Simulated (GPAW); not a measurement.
**Mo2NOS MXene monolayer in an electric field**

Wanted: the out-of-plane polarisability of Mo2NOS MXene monolayer.

Program: GPAW 26.7.0. Level of theory: GPAW, PAW setups; layer in a repeated cell with vacuum, relaxation of atoms and in-plane cell, in the first sound run; inputs show where later runs differ. Results are calculated unless marked as measured.

### 1. Set-up

The cell holds 5 atoms: 1 S, 2 Mo, 1 N and 1 O. Cell: a = 2.953 Å, b = 2.953 Å, c = 19.201 Å, α = 90.0°, β = 90.0°, γ = 120.0°. Vacuum lies along c.

### 2. Relaxation

Forces are removed first; all later runs use this geometry.

Input file run.py:

```python
import json
import numpy as np
from ase import Atoms
from ase.filters import FrechetCellFilter
from ase.optimize import BFGS
from gpaw import GPAW, PW

slab = Atoms(
    ['S', 'Mo', 'N', 'Mo', 'O'],
    positions=[
        [-0.00000, 1.70505, 7.00000],
        [1.47662, 0.85253, 8.73980],
        [0.00000, 0.00000, 9.90507],
        [-0.00000, 1.70505, 11.07033],
        [1.47662, 0.85253, 12.20123]],
    cell=[[2.95324, 0.0, 0.0], [-1.47662, 2.55758, 0.0], [0.0, 0.0, 19.2012]],
    pbc=[True, True, True])

slab.calc = GPAW(mode=PW(600), xc='PBE', kpts={'size': (12, 12, 1), 'gamma': True},
                 occupations={'name': 'fermi-dirac', 'width': 0.05}, nbands='160%',
                 convergence={'density': 1e-05}, maxiter=200,
                 symmetry={'tolerance': 1e-3}, txt='slab.txt')
result = {}
# The in-plane cell is free; stress needs a cell that repeats along all three vectors
path = []
opt = BFGS(FrechetCellFilter(slab, mask=[1, 1, 0, 0, 0, 1]), maxstep=0.2)
opt.attach(lambda: path.append((slab.get_potential_energy(), slab.positions.tolist(), slab.get_forces().tolist())))
result['relaxed'] = bool(opt.run(fmax=0.02, steps=45))
result['path'] = path
result['cell'] = slab.cell.tolist()
print('in-plane lattice', slab.cell.cellpar().round(4)[[0, 1, 5]])
energy = slab.get_potential_energy()
fermi = slab.calc.get_fermi_level()
v = slab.calc.get_electrostatic_potential().mean((0, 1)) - fermi
n = slab.calc.get_pseudo_density().mean((0, 1))
L = slab.cell[2, 2]
z = np.arange(len(v)) * L / len(v)
low, high = slab.positions[:, 2].min(), slab.positions[:, 2].max()
below, above = np.interp([low - 4.8, high + 4.8], z, v)
slopes = [np.interp(x, z, np.gradient(v, z)) for x in (low - 4.8, high + 4.8)]
eps = np.array([[slab.calc.get_eigenvalues(k, s) for k in range(len(slab.calc.get_ibz_k_points()))]
                for s in range(slab.calc.get_number_of_spins())]) - fermi
top, bottom = eps[eps < 0].max(), eps[eps > 0].min()
dipole = slab.get_dipole_moment()[2]
print(f'energy {energy:.4f} eV, Fermi level {fermi:.4f} eV, dipole {dipole:.5f} e A')
print(f'potential 4.8 A off the faces, from the Fermi level: lower {below:.4f} eV, upper {above:.4f} eV')
print(f'slope of the potential there: lower {slopes[0]:.5f}, upper {slopes[1]:.5f} eV/A')
print(f'nearest levels on the mesh: {top:.4f} and {bottom:.4f} eV')
print('magnetic moment', round(slab.get_magnetic_moment(), 3))
result.update(energy=energy, fermi=fermi, dipole=dipole, below=below, above=above, slopes=slopes, edges=[top, bottom],
              z=z.tolist(), v=v.tolist(), n=n.tolist(), positions=slab.positions.tolist(),
              forces=slab.get_forces(apply_constraint=False).tolist(), moments=slab.get_magnetic_moments().tolist())
json.dump(result, open('result.json', 'w'))
```

Command:

```bash
OMP_NUM_THREADS=1 OPENBLAS_NUM_THREADS=1 python run.py
```

The log of the run:

```text
Step          Energy          fmax
BFGS:    0      -42.724055        3.461224
BFGS:    1      -43.005526        2.472314
BFGS:    2      -43.304337        1.575788
BFGS:    3      -43.348660        1.034899
BFGS:    4      -43.403695        0.224736
BFGS:    5      -43.409407        0.296757
BFGS:    6      -43.417976        0.394577
BFGS:    7      -43.423314        0.436495
BFGS:    8      -43.414113        0.354005
BFGS:    9      -43.413567        0.250568
BFGS:   10      -43.408760        0.140767
BFGS:   11      -43.408630        0.112949
BFGS:   12      -43.409127        0.029036
BFGS:   13      -43.409987        0.019998
in-plane lattice [  2.9393   2.9393 120.    ]
energy -43.3961 eV, Fermi level 1.3752 eV, dipole -0.08883 e A
potential 4.8 A off the faces, from the Fermi level: lower 5.4948 eV, upper 5.9397 eV
slope of the potential there: lower -0.11226, upper -0.11124 eV/A
nearest levels on the mesh: -0.0004 and 0.0752 eV
magnetic moment 0.0
```

It took 11 min on 1 thread of AMD EPYC 9R14 (Zen 4), shared host; peak memory 0.49 GiB.

This run has no spin polarisation, although Mo can carry a moment.

This step gave:

| Quantity | Value |
| --- | --- |
| dipole along the normal | -0.08883 e·Å |
| levels nearest the Fermi level on the mesh | -3.60e-4, 0.07524 eV from the Fermi level |

Electrostatic potential energy of an electron (without an applied field's), less the Fermi level, planar mean against z:

```csv
z (Å),"electrostatic potential energy of an electron (without an applied field's), less the Fermi level, planar mean (eV)"
0.0,5.72
0.5,5.66
1.0,5.61
1.5,5.55
2.0,5.50
2.5,5.44
3.0,5.38
3.5,5.33
4.0,5.26
4.5,5.17
5.0,4.96
5.5,4.15
6.0,0.443
6.5,-13.9
7.0,-19.2
7.5,-6.31
8.0,-15.0
8.5,-27.2
9.0,-12.8
9.5,-5.58
10.0,-13.6
10.5,-8.36
11.0,-22.9
11.5,-24.0
12.0,-9.85
12.5,-10.4
13.0,3.05
13.5,5.86
14.0,6.22
14.5,6.23
15.0,6.18
15.5,6.13
16.0,6.08
16.5,6.02
17.0,5.96
17.5,5.91
18.0,5.85
18.5,5.80
19.0,5.74
```

Pseudo valence density, planar mean against z:

```csv
z (Å),"pseudo valence density, planar mean (e/Å³)"
0.00,0
0.51,0
1.03,0
1.54,0
2.06,0
2.57,6.1e-6
3.09,2.8e-5
3.60,1.3e-4
4.11,6.6e-4
4.63,0.00328
5.14,0.0170
5.66,0.0872
6.17,0.335
6.69,0.446
7.20,0.575
7.71,0.535
8.23,1.43
8.74,1.33
9.26,0.485
9.77,0.728
10.29,0.686
10.80,0.840
11.31,1.85
11.83,0.798
12.34,1.01
12.86,0.462
13.37,0.0646
13.89,0.00866
14.40,0.00128
14.92,2.0e-4
15.43,3.5e-5
15.94,6.4e-6
16.46,0
16.97,0
17.49,0
18.00,0
18.52,0
19.03,0
```

The relaxation lowered the energy of the cell by 0.689 eV (energies extrapolated to zero smearing; the optimiser's log prints free energies). The largest force left on a free atom is 0.020 eV/Å.

### 3. Plane waves, PBE

With the geometry fixed, the planar mean of the potential gives the vacuum level on each side.

This step: GPAW, PAW setups; slab in vacuum (GPAW 26.7.0).

The cell differs from the one that the last finished run ended in (c 19.201 → 19.618 Å).

Edit run.py of step 2 so:

```diff
@@ -3,4 +3,2 @@
 from ase import Atoms
-from ase.filters import FrechetCellFilter
-from ase.optimize import BFGS
 from gpaw import GPAW, PW
@@ -10,23 +8,16 @@
     positions=[
-        [-0.00000, 1.70505, 7.00000],
-        [1.47662, 0.85253, 8.73980],
-        [0.00000, 0.00000, 9.90507],
-        [-0.00000, 1.70505, 11.07033],
-        [1.47662, 0.85253, 12.20123]],
-    cell=[[2.95324, 0.0, 0.0], [-1.47662, 2.55758, 0.0], [0.0, 0.0, 19.2012]],
-    pbc=[True, True, True])
+        [-0.00000, 1.69701, 7.00000],
+        [1.46966, 0.84851, 8.66128],
+        [-0.00000, -0.00000, 10.13573],
+        [-0.00000, 1.69701, 11.46004],
+        [1.46966, 0.84851, 12.61845]],
+    cell=[[2.93931, -0.0, 0.0], [-1.46966, 2.54552, 0.0], [0.0, 0.0, 19.6184]],
+    pbc=[True, True, False])
 
-slab.calc = GPAW(mode=PW(600), xc='PBE', kpts={'size': (12, 12, 1), 'gamma': True},
+slab.calc = GPAW(mode=PW(500), xc='PBE', kpts={'size': (12, 12, 1), 'gamma': True},
                  occupations={'name': 'fermi-dirac', 'width': 0.05}, nbands='160%',
                  convergence={'density': 1e-05}, maxiter=200,
+                 poissonsolver={'dipolelayer': 'xy'},
                  symmetry={'tolerance': 1e-3}, txt='slab.txt')
 result = {}
-# The in-plane cell is free; stress needs a cell that repeats along all three vectors
-path = []
-opt = BFGS(FrechetCellFilter(slab, mask=[1, 1, 0, 0, 0, 1]), maxstep=0.2)
-opt.attach(lambda: path.append((slab.get_potential_energy(), slab.positions.tolist(), slab.get_forces().tolist())))
-result['relaxed'] = bool(opt.run(fmax=0.02, steps=45))
-result['path'] = path
-result['cell'] = slab.cell.tolist()
-print('in-plane lattice', slab.cell.cellpar().round(4)[[0, 1, 5]])
 energy = slab.get_potential_energy()
```

The log of the run:

```text
energy -42.6274 eV, Fermi level 1.2140 eV, dipole -0.05525 e A
potential 4.8 A off the faces, from the Fermi level: lower 5.0762 eV, upper 6.4078 eV
slope of the potential there: lower -0.00067, upper 0.00055 eV/A
nearest levels on the mesh: -0.0033 and 0.0758 eV
magnetic moment 0.0
```

Run time: 41 s. Hardware: 1 thread; peak memory 0.23 GiB.

This step gave:

* dipole along the normal: -0.05525 e·Å
* levels nearest the Fermi level on the mesh: -0.003256, 0.07581 eV from the Fermi level
* upper work function: 6.408 eV
* lower work function: 5.076 eV

The electrostatic potential energy of an electron (without an applied field's), less the Fermi level, planar mean oscillates, so the rows of the table below give means over windows of 1 Å about each position, cut where the curve ends. Its maxima inside the range that stand out by 2 % of the span (Å: eV): 7.8: -6.15, 9.6: -5.30, 10.6: -7.69, 12.2: -9.59. Its minima: 7.0: -23.2, 8.7: -27.3, 10.2: -13.9, 11.5: -28.0, 12.5: -11.9.

The electrostatic potential energy of an electron (without an applied field's), less the Fermi level, planar mean by z; means over each step:

```csv
z (Å),"electrostatic potential energy of an electron (without an applied field's), less the Fermi level, planar mean (eV)"
0,5.33
1,5.08
2,5.08
3,5.08
4,5.07
5,4.91
6,1.35
7,-16.3
8,-12.2
9,-18.4
10,-9.50
11,-17.0
12,-16.2
13,-2.24
14,6.14
15,6.40
16,6.41
17,6.41
18,6.41
19,6.35
```

Table of pseudo valence density, planar mean by z:

z (Å), pseudo valence density, planar mean (e/Å³) and a bar:
```
     0.00       0.00 
     0.56       0.00 
     1.12       0.00 
     1.49       0.00 
     2.06       0.00 
     2.62       0.00 
     3.18       0.00 
     3.74       0.00 
     4.11       0.00 
     4.67       0.00 
     5.23       0.01 
     5.79       0.07 #
     6.35       0.33 ######
     6.91       0.44 ########
     7.29       0.57 ##########
     7.85       0.52 #########
     8.41       1.39 ########################
     8.97       1.23 #####################
     9.53       0.49 ########
     9.90       0.70 ############
    10.46       0.70 ############
    11.02       0.90 ################
    11.58       1.74 ##############################
    12.14       0.77 #############
    12.52       1.00 #################
    13.08       0.42 #######
    13.64       0.05 #
    14.20       0.01 
    14.76       0.00 
    15.32       0.00 
    15.69       0.00 
    16.26       0.00 
    16.82       0.00 
    17.38       0.00 
    17.94       0.00 
    18.31       0.00 
    18.87       0.00 
    19.43       0.00
```

Force by atom:

```csv
atom,x (eV/Å),y (eV/Å),z (eV/Å),size
S1,0.0000,0.0000,0.0036,0.0036
Mo2,0.0000,0.0000,-0.0216,0.0216
N3,0.0000,0.0000,-0.0574,0.0574
Mo4,0.0000,0.0000,0.0633,0.0633
O5,0.0000,0.0000,-0.0038,0.0038
```

The potential is flat to 6.7e-4 eV/Å where it is read, so the vacuum is wide enough.

### 4. Field on

A uniform field along the normal polarises the slab; the atoms stay fixed, so this is the electronic response alone.

Edit run.py of step 3 so:

```diff
@@ -4,2 +4,3 @@
 from gpaw import GPAW, PW
+from gpaw.external import ConstantElectricField
 
@@ -20,2 +21,3 @@
                  poissonsolver={'dipolelayer': 'xy'},
+                 external=ConstantElectricField(-0.2, [0, 0, 1]),
                  symmetry={'tolerance': 1e-3}, txt='slab.txt')
```

The log of the run:

```text
energy -42.6444 eV, Fermi level 1.2451 eV, dipole -0.11449 e A
potential 4.8 A off the faces, from the Fermi level: lower 4.3066 eV, upper 7.0756 eV
slope of the potential there: lower -0.00067, upper 0.00056 eV/A
nearest levels on the mesh: -0.0024 and 0.0754 eV
magnetic moment 0.0
```

The job ended after 2 min (1 thread; peak memory 0.47 GiB).

Numbers from this step:

- dipole along the normal: -0.1145 e·Å
- levels nearest the Fermi level on the mesh: -0.002397, 0.07542 eV from the Fermi level
- potential below the slab, the applied field's own ramp left out: 4.307 eV from the Fermi level
- potential above the slab, the applied field's own ramp left out: 7.076 eV from the Fermi level

Electrostatic potential energy of an electron (without an applied field's), less the Fermi level, planar mean against z:

```csv
z (Å),"electrostatic potential energy of an electron (without an applied field's), less the Fermi level, planar mean (eV)"
0.0,5.69
0.5,4.31
1.0,4.31
1.5,4.31
2.0,4.31
2.5,4.31
3.0,4.31
3.5,4.30
4.0,4.30
4.5,4.28
5.0,4.20
5.5,3.80
6.0,1.79
6.5,-7.21
7.0,-23.7
7.5,-9.37
8.0,-9.67
8.5,-25.7
9.0,-19.8
9.5,-6.06
10.0,-11.9
10.5,-8.02
11.0,-15.8
11.5,-27.6
12.0,-13.2
12.5,-11.2
13.0,0.0447
13.5,6.04
14.0,6.91
14.5,7.05
15.0,7.07
15.5,7.07
16.0,7.07
16.5,7.07
17.0,7.08
17.5,7.08
18.0,7.08
18.5,7.08
19.0,7.08
19.5,6.17
```

Force by atom:

```csv
atom,x (eV/Å),y (eV/Å),z (eV/Å),size
S1,0.0000,0.0001,-0.0047,0.0047
Mo2,-0.0001,0.0000,-0.0101,0.0101
N3,0.0000,0.0000,-0.0561,0.0561
Mo4,-0.0001,0.0001,0.0046,0.0046
O5,0.0007,-0.0005,0.0525,0.0525
```

The dipole is now -0.114 e Å, against -0.055 in the run without a field.

### 5. Field on

Edit run.py of step 4 so:

```diff
@@ -21,3 +21,3 @@
                  poissonsolver={'dipolelayer': 'xy'},
-                 external=ConstantElectricField(-0.2, [0, 0, 1]),
+                 external=ConstantElectricField(-0.1, [0, 0, 1]),
                  symmetry={'tolerance': 1e-3}, txt='slab.txt')
```

The log of the run:

```text
energy -42.6344 eV, Fermi level 1.2297 eV, dipole -0.08479 e A
potential 4.8 A off the faces, from the Fermi level: lower 4.6908 eV, upper 6.7416 eV
slope of the potential there: lower -0.00067, upper 0.00056 eV/A
nearest levels on the mesh: -0.0028 and 0.0756 eV
magnetic moment 0.0
```

The job ended after 1.7 min (1 thread; peak memory 0.47 GiB).

Numbers from this step:

```
dipole along the normal                                         : -0.08479 e·Å
levels nearest the Fermi level on the mesh                      : -0.002819, 0.07562 eV from the Fermi level
potential below the slab, the applied field's own ramp left out : 4.691 eV from the Fermi level
potential above the slab, the applied field's own ramp left out : 6.742 eV from the Fermi level
```

Table of electrostatic potential energy of an electron (without an applied field's), less the Fermi level, planar mean by z:

```csv
z (Å),"electrostatic potential energy of an electron (without an applied field's), less the Fermi level, planar mean (eV)"
0.0,5.72
0.5,4.69
1.0,4.69
1.5,4.69
2.0,4.69
2.5,4.69
3.0,4.69
3.5,4.69
4.0,4.68
4.5,4.67
5.0,4.58
5.5,4.17
6.0,2.14
6.5,-6.89
7.0,-23.4
7.5,-9.15
8.0,-9.49
8.5,-25.5
9.0,-19.8
9.5,-6.03
10.0,-11.9
10.5,-8.09
11.0,-15.9
11.5,-27.7
12.0,-13.4
12.5,-11.5
13.0,-0.253
13.5,5.72
14.0,6.58
14.5,6.71
15.0,6.73
15.5,6.74
16.0,6.74
16.5,6.74
17.0,6.74
17.5,6.74
18.0,6.74
18.5,6.74
19.0,6.74
19.5,6.07
```

Force by atom:

```csv
atom,x (eV/Å),y (eV/Å),z (eV/Å),size
S1,0.0000,0.0001,-0.0001,0.0001
Mo2,-0.0001,0.0000,-0.0158,0.0158
N3,0.0000,0.0000,-0.0568,0.0568
Mo4,-0.0001,0.0001,0.0340,0.0340
O5,0.0007,-0.0005,0.0239,0.0239
```

The dipole is now -0.0848 e Å, against -0.055 in the run without a field.

### 6. Field on

Edit run.py of step 5 so:

```diff
@@ -21,3 +21,3 @@
                  poissonsolver={'dipolelayer': 'xy'},
-                 external=ConstantElectricField(-0.1, [0, 0, 1]),
+                 external=ConstantElectricField(-0.05, [0, 0, 1]),
                  symmetry={'tolerance': 1e-3}, txt='slab.txt')
```

The log of the run:

```text
energy -42.6306 eV, Fermi level 1.2220 eV, dipole -0.06994 e A
potential 4.8 A off the faces, from the Fermi level: lower 4.8832 eV, upper 6.5748 eV
slope of the potential there: lower -0.00068, upper 0.00056 eV/A
nearest levels on the mesh: -0.0030 and 0.0757 eV
magnetic moment 0.0
```

The job ended after 1.8 min (1 thread; peak memory 0.47 GiB).

Table of electrostatic potential energy of an electron (without an applied field's), less the Fermi level, planar mean by z:

z (Å), electrostatic potential energy of an electron (without an applied field's), less the Fermi level, planar mean (eV) and a bar from the least value:
```
      0.0        5.7 #############################
      0.5        4.9 #############################
      1.0        4.9 #############################
      1.5        4.9 #############################
      2.0        4.9 #############################
      2.5        4.9 #############################
      3.0        4.9 #############################
      3.5        4.9 #############################
      4.0        4.9 #############################
      4.5        4.9 #############################
      5.0        4.8 ############################
      5.5        4.4 ############################
      6.0        2.3 ##########################
      6.5       -6.7 ##################
      7.0      -23.3 ####
      7.5       -9.0 ################
      8.0       -9.4 ################
      8.5      -25.5 ##
      9.0      -19.7 #######
      9.5       -6.0 ###################
     10.0      -11.9 ##############
     10.5       -8.1 #################
     11.0      -16.0 ##########
     11.5      -27.8 
     12.0      -13.5 ############
     12.5      -11.6 ##############
     13.0       -0.4 ########################
     13.5        5.6 #############################
     14.0        6.4 ##############################
     14.5        6.5 ##############################
     15.0        6.6 ##############################
     15.5        6.6 ##############################
     16.0        6.6 ##############################
     16.5        6.6 ##############################
     17.0        6.6 ##############################
     17.5        6.6 ##############################
     18.0        6.6 ##############################
     18.5        6.6 ##############################
     19.0        6.6 ##############################
     19.5        6.0 ##############################
```

### 7. In a field

Edit run.py of step 6 so:

```diff
@@ -21,3 +21,3 @@
                  poissonsolver={'dipolelayer': 'xy'},
-                 external=ConstantElectricField(-0.05, [0, 0, 1]),
+                 external=ConstantElectricField(0.05, [0, 0, 1]),
                  symmetry={'tolerance': 1e-3}, txt='slab.txt')
```

The log of the run:

```text
energy -42.6251 eV, Fermi level 1.2058 eV, dipole -0.04017 e A
potential 4.8 A off the faces, from the Fermi level: lower 5.2697 eV, upper 6.2413 eV
slope of the potential there: lower -0.00070, upper 0.00056 eV/A
nearest levels on the mesh: -0.0035 and 0.0759 eV
magnetic moment 0.0
```

Elapsed: 1.8 min, on 1 thread; peak memory 0.47 GiB.

### 8. In a field

Edit run.py of step 7 so:

```diff
@@ -21,3 +21,3 @@
                  poissonsolver={'dipolelayer': 'xy'},
-                 external=ConstantElectricField(0.05, [0, 0, 1]),
+                 external=ConstantElectricField(0.1, [0, 0, 1]),
                  symmetry={'tolerance': 1e-3}, txt='slab.txt')
```

The log of the run:

```text
energy -42.6235 eV, Fermi level 1.1976 eV, dipole -0.02530 e A
potential 4.8 A off the faces, from the Fermi level: lower 5.4630 eV, upper 6.0750 eV
slope of the potential there: lower -0.00070, upper 0.00056 eV/A
nearest levels on the mesh: -0.0037 and 0.0760 eV
magnetic moment 0.0
```

It took 1.8 min on 1 thread; peak memory 0.47 GiB.

[end of part 1 of 2]

[Logs are printed without paths, hosts, clocks, repeated set-up lines and the standing remarks that a program may print on its own settings, such as how far it seeks lower states.]

[Hosts, paths, dates, database ids (printed as entryN), source tags and the programs' standing remarks are cut or masked in the printed files.]
